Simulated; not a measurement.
**V(100) / 1 layer W(100) / V(100): conductance against the span of the transmission's k-mesh**

Aim: how far does the span of the transmission's k-mesh move the conductance of V(100) / 1 layer W(100) / V(100), and what does each rung cost?

Program: an electronic-structure code. Level of theory: plane-wave DFT, PBE, PAW files; ballistic transport by layer matching (Landauer), zero bias. Results are calculated unless marked as measured.

## 1. Starting point

The cell holds 12 atoms: 11 V and 1 W. Its edges and angles: a = 3.026 Å, b = 3.026 Å, c = 18.374 Å, α = 90.0°, β = 90.0°, γ = 90.0°. It derives from V and W. Regions: lead, 11 atoms (11 V); films, 1 atom (1 W). The structure is stacked along c, and the current runs across the ab planes.

## 2. Rung 1

This rung of a ladder sets the span of the transmission's k-mesh to 10 Å, coarser than advised. Energies from -0.27 to 0.27 eV in steps of 0.036 eV cover the slope of the Fermi function at 300 K, so the program can form a conductance.

File input.yaml:

```yaml
crystal:
  lattice:
    - [3.026, 0.0, 0.0]
    - [0.0, 3.026, 0.0]
    - [0.0, 0.0, 18.3738959698]
  atoms:
    - { symbol: V, position: [0.0, 0.0, 0.0411725418] }
    - { symbol: V, position: [0.5, 0.5, 0.1235176254] }
    - { symbol: V, position: [0.0, 0.0, 0.205862709] }
    - { symbol: V, position: [0.5, 0.5, 0.2882077927] }
    - { symbol: V, position: [0.0, 0.0, 0.3705528763] }
    - { symbol: W, position: [0.5, 0.5, 0.4588274582] }
    - { symbol: V, position: [0.0, 0.0, 0.5471020401] }
    - { symbol: V, position: [0.5, 0.5, 0.6294471237] }
    - { symbol: V, position: [0.0, 0.0, 0.7117922073] }
    - { symbol: V, position: [0.5, 0.5, 0.794137291] }
    - { symbol: V, position: [0.0, 0.0, 0.8764823746] }
    - { symbol: V, position: [0.5, 0.5, 0.9588274582] }
kpoints:
  mp_grid: { grid: [10, 10, 2] }
hamiltonian:
  xc: pbe
scf:
  occupations: { method: fermi_dirac, width: 0.1 }
output:
  transmission: { leads: [[0, 1]], kmesh: [4, 4], e_range: [-0.27, 0.27], de: 0.036 }
```

Started as:

```sh
$ dft run input.yaml --threads 4 --pin off --max-ram 8192MiB --backend cpu --events-out ev --progress --plain --runs-dir out
```

Numbers of over 12 decimals in the logs are rounded to 6 here.

What it wrote:

```text
Engine: dft, aarch64-unknown-linux-gnu
Pseudopotentials: kind: paw
Pseudopotential: V, paw, valence charge 13, recommended cutoff 420 eV (normal), V.paw
Pseudopotential: W, paw, valence charge 14, recommended cutoff 420 eV (normal), W.paw
Functional definition: PBE
  parameter kappa = 0.804
  parameter beta = 0.066725
  exchange = pbe_x(kappa = kappa, mu = beta*pi^2/3)
  correlation = pbe_c(beta = beta)
Crystal: 12 atoms, lattice volume = 168.244 Å³
Basis set: ecut = 420 eV, 3229 PW (Γ)
Bands: 95, of which v1, the nominal top of the filled ones, is band 79 counted from 1 (78 counted from 0)
Symmetry: 16 space group operations
Space group: P4/mmm (ITA 123), of the structure as read, at distance tolerance 5.5e-5 Å
k-points: 42 of 200
Non-local potential: V, projectors of the file, l = 0: 3, l = 1: 2, l = 2: 3, l = 3: 1
Non-local potential: W, projectors of the file, l = 0: 3, l = 1: 2, l = 2: 2, l = 3: 1
PAW form: soft (Blöchl's): semilocal exchange-correlation on the pseudo side does not see the compensation charge
PAW one-centre angular grid: V, 590 points (default); XC on 64 Gauss nodes
PAW one-centre angular grid: W, 590 points (default); XC on 64 Gauss nodes
Initial density: superposition of atomic densities (neutral atoms: chi_scale 0, normalization atom), corrected by the library's trained network
Initial wavefunctions: pseudopotential atomic-orbital guess
Functional: x = pbe(κ = 0.804, μ = 0.219515), c = pbe(β = 0.066725)
SCF iter   1: F=—  HF=-42421.710122 eV  |F-HF|=—  |Δ(HF+E_count)|=         —  Δρ=9.09e-3  dr2=1.18e0  ethr=1.77e-3  ⟨swp⟩=5.0  Hψ=14904  notcnv=0
preconditioner: auto → Kerker (q_TF=auto, 2.697 Å⁻¹)  [metal: Δε(μ)=0.004 eV  Ē_g=3.118 eV  σ=0.100 eV  W_gap=0.01  n_scr=58 (ndim 8)  ℏωp=22.4 eV  f_vac=0.000  D(μ)=19.93/eV (n_scr^D=254)]
SCF iter   2: F=—  HF=-42421.697464 eV  |F-HF|=—  |Δ(HF+E_count)|=   1.27e-2  Δρ=4.09e-3  dr2=2.81e-1  ethr=7.51e-4  ⟨swp⟩=1.0  Hψ=4620  notcnv=0
SCF iter   3: F=—  HF=-42421.694044 eV  |F-HF|=—  |Δ(HF+E_count)|=   3.42e-3  Δρ=6.96e-4  dr2=5.55e-4  ethr=1.79e-4  ⟨swp⟩=1.0  Hψ=3990  notcnv=0
SCF iter   4: F=—  HF=-42421.694031 eV  |F-HF|=—  |Δ(HF+E_count)|=   1.29e-5  Δρ=2.78e-4  dr2=1.04e-4  ethr=3.53e-7  ⟨swp⟩=2.1  Hψ=5520  notcnv=0
SCF iter   5: F=—  HF=-42421.694033 eV  |F-HF|=—  |Δ(HF+E_count)|=   2.51e-6  Δρ=1.24e-4  dr2=1.74e-5  ethr=6.62e-8  ⟨swp⟩=1.4  Hψ=4173  notcnv=0
SCF iter   6: F=—  HF=-42421.693973 eV  |F-HF|=—  |Δ(HF+E_count)|=   6.04e-5  Δρ=2.72e-5  dr2=2.34e-6  ethr=1.11e-8  ⟨swp⟩=2.0  Hψ=5003  notcnv=0
SCF iter   7: F=—  HF=-42421.693973 eV  |F-HF|=—  |Δ(HF+E_count)|=   8.14e-8  Δρ=9.42e-6  dr2=1.70e-7  ethr=1.49e-9  ⟨swp⟩=2.0  Hψ=4897  notcnv=0
SCF iter   8: F=-42421.693973 eV  HF=-42421.693973 eV  |F-HF|=1.34e-8  |Δ(HF+E_count)|=   8.27e-9  Δρ=1.90e-6  dr2=1.49e-8  ethr=6.37e-11  ⟨swp⟩=4.8  Hψ=9134  notcnv=0
SCF 1 converged in 8 iterations: F = -42421.693973 eV  dr2 = 1.49e-8
  greatest PAW one-centre occupation: 1.000 electrons in one spin orbital (limit 2), on the V atom at site 6 (counted from 0), in its partial waves of l = 0
transmission: 18 of 144 steps passed
transmission: 34 of 144 steps passed
[...]
transmission: 144 of 144 steps passed
SCF converged after 8 iterations
Free energy (F): -42421.693973 eV
Harris-Foulkes:  -42421.693973 eV  (|F-HF|=1.34e-8)
Internal energy: -42421.046605 eV  (E = F + TS)
E sigma→0 (E₀):  -42421.370289 eV
Entropy (-TS):   -0.647368 eV (-53.947 meV/atom)
Fermi energy:    16.566892 eV
--- Per-component energies (eV) ---
  E_band       = -1743.153559
  E_kinetic    = 4141.925904
  E_local      = -10665.770581  (includes V_loc(G=0)·N_el)
  E_nonlocal   = -502.489493
  E_hartree    = 4817.374098
  E_xc         = -1699.734220
  E_vxc        = -2055.048045  (∫ρ·V_xc dr)
  E_paw        = -20800.228079  (= ΣΔE_a)
  E_vpaw       = -2296.521931  (= ΣTr[D̂ρ^β])
  E_aug_tail   = 0.002803  (compensation charges beyond the density's cutoff)
  E_ewald      = -17712.127036
  E_smearing   = -0.647368  (= −TS)
  E_closure    = -0.000000  (closes the sum)
  Σ components = -42421.693973   (vs F -42421.693973, Δ=0.00e0)
--- Band table (eV; the first three rows and the last of 42) ---
  k-point 0: bands = [... 75 lower, 16.9829, 16.9883, 16.9883, 17.1488, 17.1909, 17.2546, 17.3558, 17.3818, ... 12 higher]
  k-point 1: bands = [... 75 lower, 16.9493, 17.0068, 17.0397, 17.1159, 17.1159, 17.1300, 17.1300, 17.3720, ... 12 higher]
  k-point 2: bands = [... 75 lower, 16.9235, 16.9471, 16.9581, 16.9914, 17.0025, 17.3947, 17.4643, 17.5964, ... 12 higher]
  k-point 41: bands = [... 75 lower, 15.7695, 16.5928, 16.5928, 16.6784, 16.6784, 17.7948, 17.7948, 17.8929, ... 12 higher]
--- Transmission ---
  basis      : 81 plane waves across, 24 finite elements along
  points     : 6, standing for a mesh of 4 x 4
  filling    : by the input's occupations and mesh, since the crystals that have channels conduct as metals do. If one of these is a semiconductor, that mesh has misplaced its level
  energies   : 16 from -0.270000 to 0.270000 eV about the Fermi level, 0.036000 eV apart; the leads are filled to 0.000000 eV, and channels, transmission and decay are at 0.018000 eV
  crystal 0  : V1, at the sites [0, 1], period 1.5130 Å, over 16.64 Å; its Hamiltonian steps by up to 1.2 meV
    offset         : up to 0.0000 Å between an atom of the period and one for which it stands
    filled         : 61.6 meV over the level at which it is neutral
    channels       : 2.187500e0 a spin
    conductance    : 1.8257e15 S/m² at 300 K; may be off by some 0.0 % by where its bands' edges are placed, 60.2 % from the k-mesh, 9.8 % from the distance to neutral
  junction   : crystal 0 to crystal 0, -0.70 to 16.16 Å
    transmission   : 1.917691e0 a spin
    conductance    : 1.5933e15 S/m² at 300 K (2.2555e15 on every other point, 1.5937e15 on every other energy)
    error estimate : 0.0 % from the energy spacing and 0.0 % from band edges of the leads and from resonances (wavevectors taken as independent; lower de), 73.1 % from the k-mesh, 0.7 % from the steps of its leads' Hamiltonians or their offsets (lay more layers), 8.8 % from the distance to neutral
    resistance     : 7.9890e-5 Ω µm² beyond half of each lead's own
```

The job ended after 12 s (4 threads of Arm Neoverse V2, shared host; peak memory 0.94 GiB).

In the SCF lines HF is the Harris–Foulkes energy and dr2 the Hartree energy of the density residual, in eV; the loop may stop once dr2 is under the threshold and the program's other checks hold. Hψ counts applications of the Hamiltonian.

The run finished; it serves as a test, and its numbers are not taken as the result.

## 3. Rung 2

This rung of a ladder sets the span of the transmission's k-mesh to 20 Å, coarser than advised.

Edit input.yaml of step 2 so:

```diff
@@ -25,2 +25,2 @@
 output:
-  transmission: { leads: [[0, 1]], kmesh: [4, 4], e_range: [-0.27, 0.27], de: 0.036 }
+  transmission: { leads: [[0, 1]], kmesh: [8, 8], e_range: [-0.27, 0.27], de: 0.036 }
```

What it wrote:

```text
[...]
Crystal: 12 atoms, lattice volume = 168.244 Å³
Basis set: ecut = 420 eV, 3229 PW (Γ)
Bands: 95, of which v1, the nominal top of the filled ones, is band 79 counted from 1 (78 counted from 0)
Symmetry: 16 space group operations
[...]
k-points: 42 of 200
[...]
SCF iter   1: F=—  HF=-42421.710122 eV  |F-HF|=—  |Δ(HF+E_count)|=         —  Δρ=9.09e-3  dr2=1.18e0  ethr=1.77e-3  ⟨swp⟩=5.0  Hψ=14904  notcnv=0
[...]
SCF iter   8: F=-42421.693973 eV  HF=-42421.693973 eV  |F-HF|=1.34e-8  |Δ(HF+E_count)|=   8.27e-9  Δρ=1.90e-6  dr2=1.49e-8  ethr=6.37e-11  ⟨swp⟩=4.8  Hψ=9134  notcnv=0
SCF 1 converged in 8 iterations: F = -42421.693973 eV  dr2 = 1.49e-8
[...]
transmission: 42 of 360 steps passed
transmission: 72 of 360 steps passed
[...]
transmission: 360 of 360 steps passed
SCF converged after 8 iterations
Free energy (F): -42421.693973 eV
[...]
Internal energy: -42421.046605 eV  (E = F + TS)
E sigma→0 (E₀):  -42421.370289 eV
Entropy (-TS):   -0.647368 eV (-53.947 meV/atom)
Fermi energy:    16.566892 eV
[...]
--- Band table (eV; the first three rows and the last of 42) ---
  k-point 0: bands = [... 75 lower, 16.9829, 16.9883, 16.9883, 17.1488, 17.1909, 17.2546, 17.3558, 17.3818, ... 12 higher]
  k-point 1: bands = [... 75 lower, 16.9493, 17.0068, 17.0397, 17.1159, 17.1159, 17.1300, 17.1300, 17.3720, ... 12 higher]
  k-point 2: bands = [... 75 lower, 16.9235, 16.9471, 16.9581, 16.9914, 17.0025, 17.3947, 17.4643, 17.5964, ... 12 higher]
  k-point 41: bands = [... 75 lower, 15.7695, 16.5928, 16.5928, 16.6784, 16.6784, 17.7948, 17.7948, 17.8929, ... 12 higher]
--- Transmission ---
  basis      : 81 plane waves across, 24 finite elements along
  points     : 15, standing for a mesh of 8 x 8
[...]
filled         : 20.1 meV over the level at which it is neutral
    channels       : 2.546875e0 a spin
[...]
slowest decay  : 0.0453 /Å at (0.3750, 0.2500)
  junction   : crystal 0 to crystal 0, -0.70 to 16.16 Å
    transmission   : 1.874481e0 a spin
[...]
resistance     : 1.5760e-4 Ω µm² beyond half of each lead's own
```

Wall time 18 s (4 threads); peak memory 0.94 GiB; 66 s of CPU time.

The run finished; it serves as a test, and its numbers are not taken as the result.

## 4. Rung 3

This rung of a ladder sets the span of the transmission's k-mesh to 35 Å.

Edit input.yaml of step 3 so:

```diff
@@ -25,2 +25,6 @@
 output:
-  transmission: { leads: [[0, 1]], kmesh: [8, 8], e_range: [-0.27, 0.27], de: 0.036 }
+  transmission:
+    leads: [[0, 1]]
+    kmesh: [12, 12]
+    e_range: [-0.27, 0.27]
+    de: 0.036
```

What it wrote:

```text
[...]
Crystal: 12 atoms, lattice volume = 168.244 Å³
Basis set: ecut = 420 eV, 3229 PW (Γ)
Bands: 95, of which v1, the nominal top of the filled ones, is band 79 counted from 1 (78 counted from 0)
Symmetry: 16 space group operations
[...]
k-points: 42 of 200
[...]
SCF iter   1: F=—  HF=-42421.710122 eV  |F-HF|=—  |Δ(HF+E_count)|=         —  Δρ=9.09e-3  dr2=1.18e0  ethr=1.77e-3  ⟨swp⟩=5.0  Hψ=14904  notcnv=0
[...]
SCF iter   8: F=-42421.693973 eV  HF=-42421.693973 eV  |F-HF|=1.34e-8  |Δ(HF+E_count)|=   8.27e-9  Δρ=1.90e-6  dr2=1.49e-8  ethr=6.37e-11  ⟨swp⟩=4.8  Hψ=9134  notcnv=0
SCF 1 converged in 8 iterations: F = -42421.693973 eV  dr2 = 1.49e-8
[...]
transmission: 72 of 672 steps passed
transmission: 138 of 672 steps passed
[...]
transmission: 672 of 672 steps passed
SCF converged after 8 iterations
Free energy (F): -42421.693973 eV
[...]
Internal energy: -42421.046605 eV  (E = F + TS)
E sigma→0 (E₀):  -42421.370289 eV
Entropy (-TS):   -0.647368 eV (-53.947 meV/atom)
Fermi energy:    16.566892 eV
[...]
--- Band table (eV; the first three rows and the last of 42) ---
  k-point 0: bands = [... 75 lower, 16.9829, 16.9883, 16.9883, 17.1488, 17.1909, 17.2546, 17.3558, 17.3818, ... 12 higher]
  k-point 1: bands = [... 75 lower, 16.9493, 17.0068, 17.0397, 17.1159, 17.1159, 17.1300, 17.1300, 17.3720, ... 12 higher]
  k-point 2: bands = [... 75 lower, 16.9235, 16.9471, 16.9581, 16.9914, 17.0025, 17.3947, 17.4643, 17.5964, ... 12 higher]
  k-point 41: bands = [... 75 lower, 15.7695, 16.5928, 16.5928, 16.6784, 16.6784, 17.7948, 17.7948, 17.8929, ... 12 higher]
--- Transmission ---
  basis      : 81 plane waves across, 24 finite elements along
  points     : 28, standing for a mesh of 12 x 12
[...]
filled         : 21.2 meV over the level at which it is neutral
    channels       : 2.409722e0 a spin
[...]
slowest decay  : 0.1483 /Å at (0.4167, 0.2500)
  junction   : crystal 0 to crystal 0, -0.70 to 16.16 Å
    transmission   : 1.904307e0 a spin
[...]
resistance     : 1.3939e-4 Ω µm² beyond half of each lead's own
```

Wall time 28 s (4 threads); peak memory 0.94 GiB; 1.7 min of CPU time.

This run has no spin polarisation, although V can carry a moment.

Numbers from this step:

```
free energy                                                                : -42421.6940 eV
energy at zero smearing                                                    : -42421.3703 eV
Fermi energy                                                               : 16.57 eV
cell area                                                                  : 9.157 Å²
step of the lead's potential                                               : 1.2 meV
ballistic conductance of the lead                                          : 2.05e15 S/m²
estimated errors of the lead's conductance                                 : 0, 12.9, 1.6 % (band edges, k-mesh, distance from neutral)
lead conductance per cell                                                  : 2.425 G₀
conductance of the junction                                                : 1.60e15 S/m²
junction conductance per cell                                              : 1.886 G₀
estimated errors of the junction's conductance                             : 0.4, 0, 14.3, 0.5, 0.8 % (energy step, band edges, k-mesh, leads' steps, distance from neutral)
area resistance that the stack adds (contact term taken off, spin by spin) : 0.1394 fΩ m²
```

Per spin. Table of transmission, zone mean by energy, zero at the Fermi level:

```tsv
energy (eV)	transmission, zone mean
-0.270	1.81
-0.234	2.04
-0.198	2.06
-0.162	2.14
-0.126	2.08
-0.090	1.97
-0.054	1.91
-0.018	1.89
0.018	1.90
0.054	1.84
0.090	1.80
0.126	1.76
0.162	1.74
0.198	1.62
0.234	1.55
0.270	1.47
```

The lead's potential steps by 1.2 meV from period to period, small in itself. The program estimates the junction's conductance to 14 % from the k-mesh, 0.8 % from the leads' distance from neutral and 0.5 % from their steps.

## 5. Rung 4

This rung of a ladder sets the span of the transmission's k-mesh to 60 Å.

Edit input.yaml of step 4 so:

```diff
@@ -27,3 +27,3 @@
     leads: [[0, 1]]
-    kmesh: [12, 12]
+    kmesh: [20, 20]
     e_range: [-0.27, 0.27]
```

What it wrote:

```text
[...]
Crystal: 12 atoms, lattice volume = 168.244 Å³
Basis set: ecut = 420 eV, 3229 PW (Γ)
Bands: 95, of which v1, the nominal top of the filled ones, is band 79 counted from 1 (78 counted from 0)
Symmetry: 16 space group operations
[...]
k-points: 42 of 200
[...]
--- Transmission ---
  basis      : 81 plane waves across, 24 finite elements along
  points     : 66, standing for a mesh of 20 x 20
[...]
filled         : 19.3 meV over the level at which it is neutral
    channels       : 2.467500e0 a spin
[...]
slowest decay  : 0.0797 /Å at (0.4500, 0.2500)
  junction   : crystal 0 to crystal 0, -0.70 to 16.16 Å
    transmission   : 1.879323e0 a spin
[...]
resistance     : 1.4827e-4 Ω µm² beyond half of each lead's own
[key lines of the parts left out:]
SCF converged after 8 iterations
Free energy (F): -42421.693973 eV
Fermi energy:    16.566892 eV
```

Wall time 55 s (4 threads); peak memory 0.94 GiB; 3.3 min of CPU time.

Numbers from this step:

```yaml
ballistic_conductance_of_the_lead: 2.12e15 S/m²
estimated_errors_of_the_lead_s_conductance: 0, 5.2, 2 % (band edges, k-mesh, distance from neutral)
lead_conductance_per_cell: 2.500 G₀
conductance_of_the_junction: 1.61e15 S/m²
junction_conductance_per_cell: 1.903 G₀
estimated_errors_of_the_junction_s_conductance: 0.3, 0.7, 4.6, 0.4, 1.4 % (energy step, band edges, k-mesh, leads' steps, distance from neutral)
area_resistance_that_the_stack_adds_contact_term_taken_off_spin_by_spin: 0.1483 fΩ m²
```

The conductance of the junction is 1.6e15 S/m², 0.92 % over the 1.6e15 S/m² of the last finished run, within the error estimates, leads' steps apart, of 14 and 4.6 %.

[end of part 1 of 2]

[Logs are printed without paths, hosts, clocks, repeated set-up lines and the standing remarks that a program may print on its own settings, such as how far it seeks lower states.]

[Hosts, paths, dates, database ids (printed as entryN), source tags and the programs' standing remarks are cut or masked in the printed files.]
